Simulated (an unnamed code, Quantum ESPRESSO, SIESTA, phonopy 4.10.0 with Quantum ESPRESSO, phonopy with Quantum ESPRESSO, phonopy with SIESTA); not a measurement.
**InF (Pm-3m): bases and programs for finite displacements**

Aim: the phonons of InF (Pm-3m) from the forces of several programs and bases.

Main program and level: Quantum ESPRESSO 7.5; DFT LDA, scalar-relativistic, plane waves, JTH PAW pseudopotentials (first level).

The structure was built from a prototype and need not be the compound's stable phase.

### Step 1. The structure

The structure is cubic, space group Pm-3m (No. 221). Conventional cell: a = 3.158 Å, b = 3.158 Å, c = 3.158 Å, α = 90.00°, β = 90.00°, γ = 90.00°. In has 8 F at 2.74 Å nearest. Nearest to F lie 8 In at 2.74 Å. Farther neighbours and most contacts between anions are not listed.

### Step 2. A first look

A cheap run with smearing and empty bands tells whether the crystal has a gap, which sets the smearing width and the k meshes later on.

This step: DFT LDA, scalar-relativistic, plane waves, PAW; PAW set soft_1 (unnamed code).

input.yaml

```yaml
crystal:
  lattice:
    - [3.15834, 0.0, 0.0]
    - [0.0, 3.15834, 0.0]
    - [0.0, 0.0, 3.15834]
  atoms:
    - { symbol: In, position: [0.0, 0.0, 0.0] }
    - { symbol: F, position: [0.5, 0.5, 0.5] }
kpoints:
  mp_grid: { grid: [6, 6, 6] }
hamiltonian:
  xc: lda
  pseudopotentials: { kind: paw, paw: { folder: soft_1 }, xc_functional: pbe }
scf:
  occupations: { method: gaussian, width: 0.1 }
output:
  forces: true
  stress: true
  eigenvalues: true
```

Command:

```console
$ dft run input.yaml --threads 8 --pin off --max-ram 17408MiB --backend cpu --events-out ev --progress --plain --runs-dir out
```

Numbers of over 12 decimals in the logs are rounded to 6 here.

Output:

```text
Engine: dft, aarch64-unknown-linux-gnu
Pseudopotentials: kind: paw
Pseudopotential: In, paw, valence charge 13, recommended cutoff 420 eV (normal), soft_1/In.paw
Pseudopotential: F, paw, valence charge 7, recommended cutoff 420 eV (normal), soft_1/F.paw
Functional definition: SPW92
  exchange = slater_x
  correlation = pw_c
Crystal: 2 atoms, lattice volume = 31.505 Å³
Basis set: ecut = 420 eV, 619 PW (Γ)
Bands: 14, of which v1, the nominal top of the filled ones, is band 10 counted from 1 (9 counted from 0)
Symmetry: 48 space group operations
Space group: Pm-3m (ITA 221), of the structure as read, at distance tolerance 3.2e-5 Å
k-points: 20 of 216
Non-local potential: In, projectors of the file, l = 0: 2, l = 1: 2, l = 2: 2, l = 3: 1
Non-local potential: F, projectors of the file, l = 0: 2, l = 1: 2, l = 2: 1
PAW form: soft (Blöchl's): semilocal exchange-correlation on the pseudo side does not see the compensation charge
[...]
E_ewald      = -1742.733052
  E_core_change = 0.397786  (= ΣΔE_core)
  E_smearing   = -0.001703  (= −TS)
  E_closure    = 0.000000  (closes the sum)
  Σ components = -6251.000730   (vs F -6251.000730, Δ=0.00e0)
--- Forces (eV/Å), atoms counted from 1 ---
  atom   1  In    -0.00000000    -0.00000000     0.00000000
  atom   2  F      0.00000000    -0.00000000    -0.00000000
  max |Σ_I F_I| component: 2.70e-29 eV/Å
--- Stress (GPa, compression-positive) ---
        3.645529       0.000000       0.000000
        0.000000       3.645529       0.000000
        0.000000       0.000000       3.645529
  P = ⅓ Tr σ = 3.6455 GPa (36.455 kbar)
--- Band table (eV; the first three rows and the last of 20) ---
  k-point 0: bands = [... 6 lower, 2.9601, 5.0012, 5.0012, 5.0012, 18.4920, 18.4920, 18.4920, 19.1213]
  k-point 1: bands = [... 6 lower, 2.5896, 5.0951, 5.0951, 5.5789, 15.1378, 18.5579, 18.5579, 19.3996]
  k-point 2: bands = [... 6 lower, 2.0974, 5.2839, 5.2839, 6.8977, 11.7021, 18.6522, 18.6522, 20.2331]
  k-point 19: bands = [... 6 lower, 4.6206, 4.6206, 4.6206, 11.3217, 11.3945, 11.3945, 11.3945, 21.0227]
[key lines of the parts left out:]
SCF converged after 8 iterations
Free energy (F): -6251.000730 eV
Fermi energy:    9.162013 eV
```

It took 1.4 s on 8 threads of Arm Neoverse V1, shared host; peak memory 0.33 GiB; 2 s of CPU time.

Worked out from the results:

```yaml
pressure: 3.646 GPa
volume_per_atom: 15.75 Å³
gap_on_the_k_mesh: 0 eV
```

No gap opens on this mesh, so smearing is kept; the start stands at 3.6 GPa.

### Step 3. The level's own cell, Quantum ESPRESSO LDA

A level has its own equilibrium cell, which is sought here; levels that aren't relaxed below take the first one's cell. Plane waves with JTH PAW potentials: the basis doesn't move with the atoms and converges with the cutoff.

This step: DFT LDA, scalar-relativistic, plane waves, JTH PAW pseudopotentials (Quantum ESPRESSO 7.5).

relax.py

```python
import os
import numpy as np
from ase.io import read, write
from ase.calculators.espresso import Espresso, EspressoProfile
from ase.constraints import FixSymmetry
from ase.optimize import BFGS
from ase.filters import FrechetCellFilter

def calculator(label):
    return Espresso(profile=EspressoProfile(command='mpirun -n 8 pw.x -nk 8', pseudo_dir=os.path.abspath('pseudo')), directory=label,
                    pseudopotentials={'In': 'In.upf', 'F': 'F.upf'}, kpts=(14, 14, 14),
                    input_data=dict(ecutwfc=68.0, ecutrho=340.0, occupations='smearing', smearing='fd', degauss=0.00735, conv_thr=1e-10,
                                    mixing_beta=0.7, electron_maxstep=200, tprnfor=True, tstress=True))

atoms = read('POSCAR')
atoms.set_constraint(FixSymmetry(atoms, symprec=1e-3))
atoms.calc = calculator('relax')
opt = BFGS(FrechetCellFilter(atoms), trajectory='relax.traj')
if not opt.run(fmax=0.002, steps=80):
    raise RuntimeError('relaxation not converged')
print('cell', atoms.cell.cellpar().round(4), 'volume per atom', round(atoms.get_volume() / len(atoms), 4))
```

POSCAR

```
In F 
 1.0000000000000000
     3.1583399999999999    0.0000000000000000    0.0000000000000000
     0.0000000000000000    3.1583399999999999    0.0000000000000000
     0.0000000000000000    0.0000000000000000    3.1583399999999999
 In  F  
   1   1
Direct
  0.0000000000000000  0.0000000000000000  0.0000000000000000
  0.5000000000000000  0.5000000000000000  0.5000000000000000
```

Command:

```console
$ python relax.py
```

Output:

```text
[clock times left out]
Step          Energy          fmax
BFGS:    0    -6240.245883        0.300776
BFGS:    1    -6240.249891        0.253869
BFGS:    2    -6240.261386        0.015330
BFGS:    3    -6240.261567        0.000922
cell [ 3.2045  3.2045  3.2045 90.     90.     90.    ] volume per atom 16.4539
```

Step by step:

| step | energy less that of the first step (eV) | volume (Å³) |
| --- | --- | --- |
| 1 | 0.0000 | 31.50 |
| 2 | -0.0040 | 31.71 |
| 3 | -0.0155 | 32.83 |
| 4 | -0.0157 | 32.91 |

| conventional cell, symmetrised | before | after | change |
| --- | --- | --- | --- |
| a (Å) | 3.158 | 3.205 | +1.5 % |
| b (Å) | 3.158 | 3.205 | +1.5 % |
| c (Å) | 3.158 | 3.205 | +1.5 % |
| volume (Å³/atom) | 15.75 | 16.45 | +4.5 % |

Final coordinates:

```
In F
1.0
     3.20454    0.00000    0.00000
     0.00000    3.20454    0.00000
     0.00000    0.00000    3.20454
In F
1 1
Direct
  0.00000 0.00000 0.00000
  0.50000 0.50000 0.50000
```

Numbers from this step:

- volume per atom: 16.45 Å³

The cutoff is raised for this step, since the stress converges more slowly than the forces and a low one would shrink the cell.

### Step 4. Forces on displaced supercells, Quantum ESPRESSO LDA (own cell)

Moving one atom of a 2×2×2 supercell by 0.02 Å and reading all forces gives a row of force constants; symmetry keeps the number of cells small.

forces.py

```python
import os
import numpy as np
from ase.io import read, write
from ase.calculators.espresso import Espresso, EspressoProfile
from glob import glob

def calculator(label):
    return Espresso(profile=EspressoProfile(command='mpirun -n 8 pw.x -nk 8', pseudo_dir=os.path.abspath('pseudo')), directory=label,
                    pseudopotentials={'In': 'In.upf', 'F': 'F.upf'}, kpts=(6, 6, 6),
                    input_data=dict(ecutwfc=50.0, ecutrho=250.0, occupations='smearing', smearing='fd', degauss=0.00735, conv_thr=1e-10,
                                    mixing_beta=0.7, electron_maxstep=200, tprnfor=True, tstress=False))

forces = []
for name in sorted(glob('POSCAR-*')):
    atoms = read(name, format='vasp')
    atoms.calc = calculator(name.replace('POSCAR', 'disp'))
    forces.append(atoms.get_forces())
    print(name, 'energy', round(atoms.get_potential_energy(), 6), 'eV  largest force', round(float(abs(forces[-1]).max()), 5), 'eV/A', flush=True)
np.save('forces.npy', np.array(forces))
```

POSCAR

```
In F 
 1.0000000000000000
     3.2045433999999999    0.0000000000000000    0.0000000000000000
     0.0000000000000000    3.2045433999999999    0.0000000000000000
     0.0000000000000000    0.0000000000000000    3.2045433999999999
 In  F  
   1   1
Direct
  0.0000000000000000  0.0000000000000000  0.0000000000000000
  0.4999999999999999  0.4999999999999999  0.4999999999999999
```

displace.py

```python
import phonopy
from phonopy.interface.calculator import read_crystal_structure, write_supercells_with_displacements

cell, info = read_crystal_structure('POSCAR', interface_mode='vasp')
ph = phonopy.Phonopy(cell, supercell_matrix=[2, 2, 2], primitive_matrix='P')
ph.generate_displacements(distance=0.02)
write_supercells_with_displacements('vasp', ph.supercell, ph.supercells_with_displacements)
ph.save('phonopy_disp.yaml')
print(len(ph.supercells_with_displacements), 'displaced supercells of', len(ph.supercell), 'atoms')
```

Command:

```console
$ python displace.py
$ python forces.py
```

Output:

```text
POSCAR-001 energy -49921.373747 eV  largest force 0.06036 eV/A
POSCAR-002 energy -49921.373954 eV  largest force 0.02102 eV/A
```

The largest force components lie between 0.021 and 0.060 eV/Å. The forces are taken at 50 Ry, well under the cutoff of the relaxation, so they carry a larger basis error.

### Step 5. From forces to phonons, Quantum ESPRESSO LDA (own cell)

Forces over shifts give the constants, symmetry fills in the rest, and the drift of the forces is removed so that the acoustic modes vanish at Γ. Only wavevectors that fit the supercell are exact.

phonons.py

```python
import numpy as np
import phonopy

ph = phonopy.load('phonopy_disp.yaml', produce_fc=False, is_nac=False)
f = np.load('forces.npy')
ph.forces = f - f.mean(axis=1, keepdims=True)
ph.produce_force_constants()
ph.symmetrize_force_constants()
ph.run_mesh([2, 2, 2], is_gamma_center=True)
for q, w, x in zip(ph.mesh.qpoints, ph.mesh.weights, ph.mesh.frequencies):
    print('q', np.round(q, 4), 'weight', w, 'THz', np.round(x, 3))
ph.run_mesh([15, 15, 15], is_gamma_center=True)
ph.run_thermal_properties(temperatures=[100, 300], cutoff_frequency=0.05)
for t, F, S, C in zip(*ph.thermal_properties.thermal_properties):
    print(f'T {t:.0f} K  F {F:.3f} kJ/mol  S {S:.3f} J/K/mol  Cv {C:.3f} J/K/mol')
```

Command:

```console
$ python phonons.py
```

Output:

```text
q [0. 0. 0.] weight 1 THz [-3.412 -3.412 -3.412 -0.    -0.    -0.   ]
q [-0.5  0.   0. ] weight 3 THz [-1.729 -1.729  2.987  2.987  4.079  6.77 ]
q [-0.5 -0.5  0. ] weight 3 THz [-3.296 -3.296 -2.119  2.505  2.912  2.912]
q [-0.5 -0.5 -0.5] weight 1 THz [2.382 2.382 2.382 4.368 4.368 4.368]
T 100 K  F 0.751 kJ/mol  S 36.907 J/K/mol  Cv 33.963 J/K/mol
T 300 K  F -11.330 kJ/mol  S 77.361 J/K/mol  Cv 38.340 J/K/mol
```

Numbers from this step:

```yaml
share_of_modes_beyond_3i_cm_minus1_on_the_dense_interpolated_mesh: 0.2106
lowest_frequency_on_the_path: -113.8 cm⁻¹
highest_optical_zone_centre_mode_no_lo_to_term: -113.8 cm⁻¹
lowest_optical_zone_centre_mode: -113.8 cm⁻¹
lowest_mode_on_the_q_mesh_acoustic_ones_at_the_zone_centre_apart: -113.8 cm⁻¹
```

No LO-TO term; unit eigenvectors of the mass-weighted matrix. Modes at Γ, with each element's share of the kinetic energy (negative means imaginary):

| mode | frequency (cm⁻¹) | symmetry | In % | F % |
| --- | --- | --- | --- | --- |
| 1 | -113.8 | T1u | 14 | 86 |
| 2 | -113.8 | T1u | 14 | 86 |
| 3 | -113.8 | T1u | 14 | 86 |
| 4 | 0.0 | T1u | 86 | 14 |
| 5 | 0.0 | T1u | 86 | 14 |
| 6 | 0.0 | T1u | 86 | 14 |

Displacements in mode 2 (-113.8 cm⁻¹), the largest set to 1:
```
In1 -0.17  0.00  0.00
F2   1.00  0.00  0.00
```

Frequencies (cm⁻¹) at each irreducible wavevector; negative means imaginary. Frequencies by wavevector:

| q (fractions) | star | mode 1 | mode 2 | mode 3 | mode 4 | mode 5 | mode 6 |
| --- | --- | --- | --- | --- | --- | --- | --- |
| 0 0 0 | 1 | -113.8 | -113.8 | -113.8 | 0 | 0 | 0 |
| -0.5 0 0 | 3 | -57.68 | -57.68 | 99.63 | 99.63 | 136.1 | 225.8 |
| -0.5 -0.5 0 | 3 | -109.9 | -109.9 | -70.67 | 83.55 | 97.14 | 97.14 |
| -0.5 -0.5 -0.5 | 1 | 79.44 | 79.44 | 79.44 | 145.7 | 145.7 | 145.7 |

Phonopy, no LO-TO term. Phonon branches along the path, in cm⁻¹:

| point | branch 1 | branch 2 | branch 3 | branch 4 | branch 5 | branch 6 |
| --- | --- | --- | --- | --- | --- | --- |
| Γ | -114 | -114 | -114 | 0 | 0 | 0 |
| halfway | -70 | -70 | 42 | 42 | 87 | 144 |
| X | -58 | -58 | 100 | 100 | 136 | 226 |
| halfway | -64 | -33 | 55 | 92 | 118 | 140 |
| M | -110 | -110 | -71 | 84 | 97 | 97 |
| halfway | -63 | 68 | 68 | 68 | 102 | 103 |
| Γ | -114 | -114 | -114 | 0 | 0 | 0 |
| halfway | 57 | 57 | 58 | 92 | 92 | 92 |
| R | 79 | 79 | 79 | 146 | 146 | 146 |
| halfway | 43 | 43 | 81 | 81 | 104 | 110 |
| X | -58 | -58 | 100 | 100 | 136 | 226 |
| jump to R | 79 | 79 | 79 | 146 | 146 | 146 |
| halfway | 26 | 68 | 68 | 89 | 89 | 119 |
| M | -110 | -110 | -71 | 84 | 97 | 97 |

The phonon branches as a text plot (rows in cm⁻¹):

```
    219 |      ***                                      **
    205 |     *   *                                    *
    190 |
    176 |
    162 |    *     *                                  *
    148 |   *                                 **          *
    134 |      ****                         **  *    * *** *
    120 |     *    **                            *    *     **
    106 |    *  **  ***                   **      ****   *    *
     91 |  ** ** *************         ***       ***   **   *****
     77 |         *  * **  ** *       *   ********  ***   **
     63 |    *      **     *   *     *  **        *        * *
     49 |   *      *         *         *           **       *
     35 | *        *          * *   *
     21 |* *                   * * *                 *       *
      6 |**                     ***
     -8 |  *                  *       *
    -22 |                                             *
    -36 |         *       *
    -50 |        *                   *                 **     *
    -64 |   ****************** *                         *    ***
    -78 |            *   *    *
    -93 | **          *        **   *                          *
   -107 |**           ***       ****                            *
         Γ      X      M          Γ            R        X|R     M
```

The phonon density of states has structure finer than the step of the table below, so its rows give means over 20 cm⁻¹, whole bins alone (the curve runs from -124 to 241 cm⁻¹). Peaks (cm⁻¹: height): F -61.8: 0.00814, 87.5: 0.0580; In -59.5: 0.0362, 92.1: 0.0336.

Phonopy on the run's constants, 17x17x17 mesh, Gaussian sigma 2.6 cm-1. The phonon density of states by wavenumber; means over each step; values in 1/cm⁻¹/cell:

| wavenumber (cm⁻¹) | F | In |
| --- | --- | --- |
| -100 | 0.00288 | 4.0e-4 |
| -80 | 0.00515 | 0.00215 |
| -60 | 0.00581 | 0.0252 |
| -40 | 0.00319 | 0.0125 |
| -20 | 7.2e-4 | 0.00393 |
| 0 | 8.3e-4 | 0.00268 |
| 20 | 0.00432 | 0.00945 |
| 40 | 0.00777 | 0.0101 |
| 60 | 0.0167 | 0.0174 |
| 80 | 0.0413 | 0.0290 |
| 100 | 0.0328 | 0.0253 |
| 120 | 0.0115 | 0.0106 |
| 140 | 0.00744 | 0.00135 |
| 160 | 0.00368 | 6.0e-5 |
| 180 | 0.00296 | 1.5e-5 |
| 200 | 0.00216 | 4.5e-6 |
| 220 | 8.0e-4 | 0 |

The thermal lines of the log leave the imaginary modes out and are not taken as results.

The lowest mode on the 2×2×2 mesh, acoustic ones at Γ apart, is imaginary, 114i cm⁻¹.

### Step 6. Displaced cells, SIESTA LDA DZP

Strictly confined atomic orbitals (DZP) keep the basis small; forces then carry an error of the basis and a ripple from the real-space grid.

This step: DFT LDA, numerical atomic orbitals (DZP), PseudoDojo norm-conserving pseudopotentials converted to PSML (SIESTA 5.4.2).

forces.py

```python
import os
import numpy as np
from ase.io import read, write
from ase.units import Rydberg
from ase.calculators.siesta import Siesta
from ase.calculators.siesta.parameters import Species
from glob import glob

def calculator(label):
    return Siesta(label='siesta', directory=label, command='mpirun -n 8 siesta < PREFIX.fdf > PREFIX.out', xc='PW92', basis_set='DZP',
                  energy_shift=0.02 * Rydberg, mesh_cutoff=800 * Rydberg, spin='non-polarized', pseudo_path=os.path.abspath('pseudo'), symlink_pseudos=True,
                  species=[Species(symbol=e, basis_set='DZP', pseudopotential=e + '.psml') for e in ['In', 'F']],
                  fdf_arguments={'kgrid.MonkhorstPack': ['6 0 0 0.0', '0 6 0 0.0', '0 0 6 0.0'], 'SCF.DM.Tolerance': 1e-6, 'MaxSCFIterations': 200, 'SCF.MustConverge': True,
                                 'ElectronicTemperature': '0.1 eV', 'SCF.Mixer.Weight': 0.2, 'SCF.Mixer.History': 8, 'Diag.ParallelOverK': True,
                                 'Grid.CellSampling': ['0.5 0.5 0.0', '0.5 0.0 0.5', '0.0 0.5 0.5']})

forces = []
for name in sorted(glob('POSCAR-*')):
    atoms = read(name, format='vasp')
    atoms.calc = calculator(name.replace('POSCAR', 'disp'))
    forces.append(atoms.get_forces())
    print(name, 'energy', round(atoms.get_potential_energy(), 6), 'eV  largest force', round(float(abs(forces[-1]).max()), 5), 'eV/A', flush=True)
np.save('forces.npy', np.array(forces))
```

POSCAR is that of step 4.

displace.py is that of step 4.

Command:

```console
$ python displace.py
$ python forces.py
```

Output:

```text
POSCAR-001 energy -19758.46165 eV  largest force 0.05454 eV/A
POSCAR-002 energy -19758.461253 eV  largest force 0.0209 eV/A
```

Worked out from the results:

```
net force left over, by displaced cell : 1.40e-4, 2.20e-4 eV/Å
```

The largest force components lie between 0.021 and 0.055 eV/Å.

[end of part 1 of 2]

[Host names and launcher messages were left out of these logs when they were recorded.]

[Logs are printed without paths, hosts, clocks, repeated set-up lines and the standing remarks that a program may print on its own settings, such as how far it seeks lower states.]

[Hosts, paths, dates, database ids (printed as entryN), source tags and the programs' standing remarks are cut or masked in the printed files.]
